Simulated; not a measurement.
# Ti2CS2 MXene monolayer in a perpendicular field

What dipole does a perpendicular field induce in the Ti2CS2 MXene monolayer? A positive field points along +c.

Calculated with an electronic-structure code; plane-wave DFT, PBE-D3(BJ), built-in PAW.

This is a report of a sequence of runs, with most program output left out.

## 1. Starting point

The cell holds 5 atoms: 2 S, 2 Ti and 1 C. Its edges and angles: a = 3.100 Å, b = 3.100 Å, c = 42.808 Å, α = 90.0°, β = 90.0°, γ = 120.0°. Vacuum lies along c.

## 2. Relaxation

The starting cell is a guess, so the in-plane lattice and the atoms are relaxed first, with the slab cut off from its images along the normal.

Input file input.yaml:

```yaml
crystal:
  lattice:
    - [3.10024, 0.0, 0.0]
    - [-1.55012, 2.6848865978, 0.0]
    - [0.0, 0.0, 42.8084920186]
  atoms:
    - { symbol: S, position: [0.3333333333, 0.6666666667, 0.4309892531] }
    - { symbol: Ti, position: [0.6666666667, 0.3333333333, 0.4714245457], spin: 1.0 }
    - { symbol: C, position: [0.0, 0.0, 0.5] }
    - { symbol: Ti, position: [0.3333333333, 0.6666666667, 0.5285754543], spin: 1.0 }
    - { symbol: S, position: [0.6666666667, 0.3333333333, 0.5690107469] }
  periodic: [true, true, false]
magnetization:
  spin_polarized: true
kpoints:
  mp_grid: { grid: [12, 12, 1] }
hamiltonian:
  xc: pbe
  dispersion: d3bj
scf:
  occupations: { method: fermi_dirac, width: 0.05 }
  convergence: { dr2_threshold: 1.0e-09 }
relax:
  f_tol: 0.004
  max_steps: 90
  cell: {}
output:
  write_potential: true
  write_density: true
  volumetric_format: npy
```

Launch:

```
$ dft run input.yaml --threads 2 --pin off --max-ram 3072MiB --backend cpu --events-out ev --progress --plain --runs-dir out
```

It took 64 s on 2 threads of Intel Xeon Platinum 8488C (Sapphire Rapids), shared host; peak memory 0.88 GiB; 2.1 min of CPU time.

The steps of the relaxation:

| step | energy less that of the first step (eV) | largest force component (eV/Å) | volume (Å³) |
| --- | --- | --- | --- |
| 1 | 0.0000 | 1.5414 | 356.33 |
| 2 | -0.2805 | 0.7718 | 367.52 |
| 3 | -0.3026 | 0.0802 | 367.60 |
| 4 | -0.3057 | 0.0071 | 369.67 |
| 5 | -0.3057 | 0.0019 | 370.52 |
| 6* | -0.3074 | 0.0018 | 370.52 |

Relaxation steps marked * repeat the geometry before them on a plane-wave basis chosen anew for their cell, so energy and pressure can jump there.

Forces are held to the 12 operations that the run works with; a distortion that breaks them can't arise in this run.

| cell as run | before | after | change |
| --- | --- | --- | --- |
| a (Å) | 3.100 | 3.161 | +2.0 % |
| b (Å) | 3.100 | 3.161 | +2.0 % |

The atoms that moved most (Å, along periodic axes as changes of fractional coordinates times the final cell, across vacuum about the mean position):

| atom | dx | dy | dz | length |
| --- | --- | --- | --- | --- |
| S1 | 0.000 | 0.000 | 0.197 | 0.197 |
| S5 | 0.000 | 0.000 | -0.197 | 0.197 |
| Ti2 | 0.000 | 0.000 | 0.015 | 0.015 |
| Ti4 | 0.000 | 0.000 | -0.015 | 0.015 |

The relaxed structure:

```xyz
5
Lattice="3.1614 0.0000 0.0000 -1.5807 2.7378 0.0000 0.0000 0.0000 42.8085" Properties=species:S:1:pos:R:3
S     0.0000    1.8252   18.6468
Ti    1.5807    0.9126   20.1959
C     0.0000    0.0000   21.4042
Ti    0.0000    1.8252   22.6126
S     1.5807    0.9126   24.1617
```

This step gave:

- energy at zero smearing: -7061.3879 eV

The lattice constant a goes from 3.100 to 3.161 Å.

## 3. Atoms held, field 0

A sawtooth potential applies the field, turning back in the middle of the vacuum. With the dipole correction the typed value is the field outside the slab. The induced dipole is small, so the SCF threshold is tight.

The cell differs from the one that the last finished run ended in (c 42.808 → 23.515 Å).

Input file input.yaml:

```yaml
crystal:
  lattice:
    - [3.1613638302, 0.0, 0.0]
    - [-1.5806819151, 2.7378213875, 0.0]
    - [0.0, 0.0, 23.5148097795]
  atoms:
    - { symbol: S, position: [0.3333333333, 0.6666666667, 0.3827375209] }
    - { symbol: Ti, position: [0.6666666667, 0.3333333333, 0.4486145247] }
    - { symbol: C, position: [0.0, 0.0, 0.5] }
    - { symbol: Ti, position: [0.3333333333, 0.6666666667, 0.5513854753] }
    - { symbol: S, position: [0.6666666667, 0.3333333333, 0.6172624791] }
kpoints:
  mp_grid: { grid: [18, 18, 1] }
  band_path:
    path: [[0, 0, 0], [0.5, 0, 0], [0.33333333, 0.33333333, 0], [0, 0, 0]]
    npoints: 16
hamiltonian:
  xc: pbe
  dispersion: d3bj
scf:
  occupations: { method: fermi_dirac, width: 0.02585 }
  convergence: { dr2_threshold: 1.0e-10 }
efield:
  axis: 3
  dipole_correction: true
  ramp_position: 0.97
  ramp_width: 0.06
  amplitude: 0
output:
  dos: { projected: true, e_range: [-6, 5] }
  write_potential: true
  write_density: true
  volumetric_format: npy
  elf: true
```

Elapsed: 11 s, on 2 threads; peak memory 0.6 GiB; 22 s of CPU time.

Numbers from this step:

| Item | Value |
| --- | --- |
| energy at zero smearing | -7061.3795 eV |
| work function, upper face | 6.093 eV |
| dipole along the normal | 5.54e-7 e·Å |

Running mean over a fixed 2.8 Å (it still follows the layers) of the planar mean; the ramp of the sawtooth is left out. Electron's electrostatic potential energy less the Fermi level against z:

| z (Å) | electron's electrostatic potential energy less the Fermi level (eV) |
| --- | --- |
| 3.0 | 6.09 |
| 3.5 | 6.09 |
| 4.0 | 6.09 |
| 4.5 | 6.09 |
| 5.0 | 6.09 |
| 5.5 | 6.09 |
| 6.0 | 6.06 |
| 6.5 | 5.92 |
| 7.0 | 5.22 |
| 7.5 | 3.26 |
| 8.0 | 0.857 |
| 8.5 | -1.23 |
| 9.0 | -3.74 |
| 9.5 | -6.38 |
| 10.0 | -7.60 |
| 10.5 | -7.83 |
| 11.0 | -7.90 |
| 11.5 | -8.48 |
| 12.0 | -8.49 |
| 12.5 | -7.91 |
| 13.0 | -7.84 |
| 13.5 | -7.61 |
| 14.0 | -6.44 |
| 14.5 | -3.82 |
| 15.0 | -1.29 |
| 15.5 | 0.789 |
| 16.0 | 3.19 |
| 16.5 | 5.19 |
| 17.0 | 5.91 |
| 17.5 | 6.06 |
| 18.0 | 6.09 |
| 18.5 | 6.09 |
| 19.0 | 6.09 |
| 19.5 | 6.09 |
| 20.0 | 6.09 |
| 20.5 | 6.09 |

The density of states has structure finer than the step of the table below, so its rows give means over 0.25 eV, whole bins alone (the curve runs from -6 to 1.8 eV). Peaks (eV: height): -3.790: 16.4, -2.750: 7.48, -2.640: 12.0, -2.550: 9.93, -2.250: 8.08, -1.970: 7.07, -1.290: 5.92.

The density of states by energy, zero at the Fermi level; means over each step:

energy (eV), density of states (states/eV a cell) and a bar:
```
    -5.75        0.0 
    -5.50        0.2 #
    -5.25        0.7 ###
    -5.00        1.2 #####
    -4.75        1.5 ######
    -4.50        3.0 #############
    -4.25        3.5 ###############
    -4.00        2.4 ##########
    -3.75        7.0 ##############################
    -3.50        1.8 ########
    -3.25        2.4 ##########
    -3.00        2.8 ############
    -2.75        5.7 ########################
    -2.50        6.9 #############################
    -2.25        6.2 ##########################
    -2.00        4.7 ####################
    -1.75        3.6 ###############
    -1.50        4.3 ##################
    -1.25        4.5 ###################
    -1.00        3.0 #############
    -0.75        2.7 ###########
    -0.50        2.1 #########
    -0.25        1.2 #####
     0.00        1.2 #####
     0.25        1.3 #####
     0.50        1.4 ######
     0.75        1.8 ########
     1.00        1.6 #######
     1.25        1.3 ######
     1.50        2.5 ###########
```

Projected DOS per atom over height of the atomic layer and energy from the Fermi level. Layers: S Ti C Ti S from below.

Ten even steps from '_' (0.00 states/eV) to '@' (1.64 states/eV), each cell a mean:
```
..++__++..
..--__--..
__--__--__
..--__--..
..::__::..
....__....
--......--
==::..::==
%%--::--%%
##::::::##
##------##
****%%****
####@@####
--::==::--
--..::..--
%%==@@==%%
--::--::--
++::::::++
::......::
..........
__________
__________
```
Columns: height of the atomic layer (Å) from 9 to 14.5 (not evenly spaced); rows upwards: energy from the Fermi level (eV) from -5.96 to 1.78.

Electronic bands along the path, in eV, zero at the Fermi level:

| point | band 17 | band 18 | band 19 | band 20 | band 21 | band 22 | band 23 | band 24 |
| --- | --- | --- | --- | --- | --- | --- | --- | --- |
| Γ | -0.72 | -0.72 | 0.87 | 0.87 | 1.03 | 1.22 | 1.22 | 2.10 |
| halfway | -1.90 | -1.02 | -0.88 | -0.34 | 0.14 | 1.86 | 1.98 | 2.52 |
| M | -2.56 | -1.40 | -1.28 | -0.49 | -0.38 | 2.08 | 2.63 | 2.89 |
| halfway | -2.64 | -2.09 | -1.97 | -1.63 | 0.84 | 2.47 | 2.48 | 2.84 |
| K | -2.84 | -2.23 | -2.14 | -2.14 | 1.95 | 2.18 | 2.18 | 2.91 |
| halfway | -1.93 | -1.59 | -1.23 | -1.03 | 1.11 | 1.17 | 2.37 | 2.83 |
| Γ | -0.72 | -0.72 | 0.87 | 0.87 | 1.03 | 1.22 | 1.22 | 2.10 |

Valence density in the ca plane at fractional y = 0.333, with atoms of Ti and S within 0.2 Å of it. It is the smooth field of the valence electrons, not physical close to the nuclei.

Ten steps, logarithmic in the rise over the least value, from '0' (0.00 × 1e0 e/Å³) to '9' (9.36 × 1e0 e/Å³), each cell a mean:
```
00000000000000122334654322223445432100000000
00000000000000012247997322123455553100000000
00000000000000011248997321123552453100000000
00000000000000112237886322223455543100000000
00000000000000123334553332223344432000000000
00000000000001234432223333333233211000000000
00000000000001234432223343443222110000000000
00000000000001233332223333333333221000000000
```
Columns run along c (16.0 Å, from fractional 0.13 to 0.81 of the cell), rows up along a (3.2 Å). Atoms in or near the plane, at fractional coordinates: Ti at (0.45, 0.67), S at (0.62, 0.67).

Electrostatic potential energy in the ca plane at fractional y = 0.333, with atoms of Ti and S within 0.2 Å of it. With pseudopotentials it is smooth inside the atoms' cores, unlike the true potential.

Values in eV, 5 rows by 16 columns, each cell a mean:
```
  6   6   6   6   6   4  -4 -26  -8   0  -4 -24  -2   6   6   6
  6   6   6   6   6   5  -9 -36 -16   2  -9 -33  -9   6   6   6
  6   6   6   6   6   3  -4 -26  -8   0  -5 -25  -2   6   6   6
  6   6   6   6   5  -1  -3  -3  -1  -6  -6   0   4   6   6   6
  6   6   6   6   5   0  -3  -2  -1  -6  -6   1   4   6   6   6
```
Columns run along c (16.0 Å, from fractional 0.13 to 0.81 of the cell; values clipped at the 3rd and 97th percentile), rows up along a (3.2 Å). Atoms in or near the plane, at fractional coordinates: Ti at (0.45, 0.67), S at (0.62, 0.67).

ELF in the ca plane at fractional y = 0.333, with atoms of Ti and S within 0.2 Å of it. It is the smooth field of the valence electrons, not physical close to the nuclei.

Values, 5 rows by 16 columns, each cell a mean:
```
0.00 0.00 0.00 0.00 0.05 0.31 0.33 0.44 0.29 0.22 0.53 0.76 0.80 0.28 0.01 0.00
0.00 0.00 0.00 0.00 0.01 0.08 0.19 0.36 0.28 0.20 0.65 0.32 0.89 0.44 0.03 0.00
0.00 0.00 0.00 0.00 0.06 0.32 0.33 0.44 0.28 0.22 0.53 0.74 0.80 0.28 0.01 0.00
0.00 0.00 0.00 0.02 0.26 0.70 0.67 0.22 0.58 0.29 0.19 0.46 0.25 0.03 0.00 0.00
0.00 0.00 0.00 0.01 0.27 0.72 0.68 0.22 0.59 0.29 0.18 0.45 0.23 0.03 0.00 0.00
```
Columns run along c (16.0 Å, from fractional 0.13 to 0.81 of the cell), rows up along a (3.2 Å). Atoms in or near the plane, at fractional coordinates: Ti at (0.45, 0.67), S at (0.62, 0.67).

The work function of the upper face is 6.09 eV.

## 4. Single point, field 0.1 V/Å

Changes to input.yaml since step 3:

```diff
@@ -27,5 +27,4 @@
   ramp_width: 0.06
-  amplitude: 0
+  amplitude: 0.1
 output:
-  dos: { projected: true, e_range: [-6, 5] }
   write_potential: true
@@ -33,2 +32 @@
   volumetric_format: npy
-  elf: true
```

It took 13 s on 2 threads; peak memory 0.58 GiB; 26 s of CPU time.

The dipole is 0.0359 e·Å.

## 5. Single point, field -0.1 V/Å

Changes to input.yaml since step 4:

```diff
@@ -27,3 +27,3 @@
   ramp_width: 0.06
-  amplitude: 0.1
+  amplitude: -0.1
 output:
```

The job ended after 13 s (2 threads; peak memory 0.58 GiB; 26 s of CPU time).

The dipole is -0.0359 e·Å.

## 6. Response, atoms held

This step: plane-wave DFT, PBE-D3(BJ), built-in PAW; response to a field along the normal, atoms held.

The dipoles give the slope, and the difference of two potentials shows where the field is screened.

Numbers from this step:

| Property | Result |
| --- | --- |
| equivalent conductor thickness p/(ε₀AE) | 7.504 Å |
| distance between the outer atoms | 5.515 Å |

Table of dipole of the cell by applied field:

| applied field (V/Å) | dipole of the cell (e·Å) |
| --- | --- |
| -0.1000 | -0.0359 |
| 0.0000 | 5.5e-7 |
| 0.1000 | 0.0359 |

Local field over the applied field, running mean. From the potentials at -0.1 and 0.1 V/Å; running mean over 2.5 Å. Table of local field over applied field by z:

| z (Å) | local field over applied field |
| --- | --- |
| 4.5 | 0.999 |
| 5.0 | 0.997 |
| 5.5 | 0.992 |
| 6.0 | 0.975 |
| 6.5 | 0.929 |
| 7.0 | 0.827 |
| 7.5 | 0.670 |
| 8.0 | 0.491 |
| 8.5 | 0.308 |
| 9.0 | 0.154 |
| 9.5 | 0.0644 |
| 10.0 | 0.0308 |
| 10.5 | 0.0200 |
| 11.0 | 0.0239 |
| 11.5 | 0.0307 |
| 12.0 | 0.0308 |
| 12.5 | 0.0241 |
| 13.0 | 0.0199 |
| 13.5 | 0.0304 |
| 14.0 | 0.0626 |
| 14.5 | 0.150 |
| 15.0 | 0.303 |
| 15.5 | 0.485 |
| 16.0 | 0.664 |
| 16.5 | 0.824 |
| 17.0 | 0.926 |
| 17.5 | 0.974 |
| 18.0 | 0.991 |
| 18.5 | 0.997 |
| 19.0 | 0.999 |

Electrons, planar mean, per unit field. Induced electron density against z:

| z (Å) | induced electron density (e/Å³ per V/Å) |
| --- | --- |
| 4.5 | 3.0e-6 |
| 5.0 | 1.0e-5 |
| 5.5 | 3.5e-5 |
| 6.0 | 1.1e-4 |
| 6.5 | 3.4e-4 |
| 7.0 | 9.5e-4 |
| 7.5 | 0.00230 |
| 8.0 | 0.00379 |
| 8.5 | 0.00234 |
| 9.0 | 7.4e-4 |
| 9.5 | 7.2e-4 |
| 10.0 | -7.0e-4 |
| 10.5 | -5.0e-5 |
| 11.0 | 2.1e-4 |
| 11.5 | -1.2e-5 |
| 12.0 | 1.7e-5 |
| 12.5 | -2.2e-4 |
| 13.0 | 2.2e-5 |
| 13.5 | 7.2e-4 |
| 14.0 | -6.8e-4 |
| 14.5 | -7.6e-4 |
| 15.0 | -0.00226 |
| 15.5 | -0.00380 |
| 16.0 | -0.00235 |
| 16.5 | -9.7e-4 |
| 17.0 | -3.5e-4 |
| 17.5 | -1.1e-4 |
| 18.0 | -3.6e-5 |
| 18.5 | -1.1e-5 |
| 19.0 | -3.1e-6 |

By hand: between -0.1 and 0.1 V/Å the dipole changes by 0.07178 e·Å, a slope of 0.3589 e·Å²/V. A perfect conductor of thickness t has p = ε₀AEt, so t = 180.95 × 0.3589 / 8.655 = 7.50 Å (e/ε₀ = 180.95 V·Å, A in Å²).

The induced dipole is that of a conductor 7.50 Å thick.

## 7. Outcome

| Quantity | Value |
| --- | --- |
| gap without field | none |
| work function, upper face | 6.09 eV |
| equivalent conductor thickness, atoms held | 7.50 Å |

What this shows: The induced dipole equals that of a perfect conductor 7.50 Å thick, while the outer atoms lie 5.51 Å apart. There is no gap over 0.03 eV, with or without the field. The first relaxation ran with spin and lost its moment, and the later runs have none; other magnetic states were not tried. The MXene's terminations sit over the metal atoms of its far layer; the site over carbon or nitrogen, which some compounds prefer, was not run.

[Logs are printed without paths, hosts, clocks, repeated set-up lines and the standing remarks that a program may print on its own settings, such as how far it seeks lower states.]

[Hosts, paths, dates, database ids (printed as entryN), source tags and the programs' standing remarks are cut or masked in the printed files.]

[Maps of the electrostatic potential energy from the program leave out the sawtooth potential of an applied field or a dipole correction, so their vacuum need not be flat; planar profiles and work functions include it.]

[The density of states shown here was stored with 400 of the rows of the run's finer table, so its peaks can read low, often by over a quarter, or be missed, and its means over a window can be off by a tenth or more.]
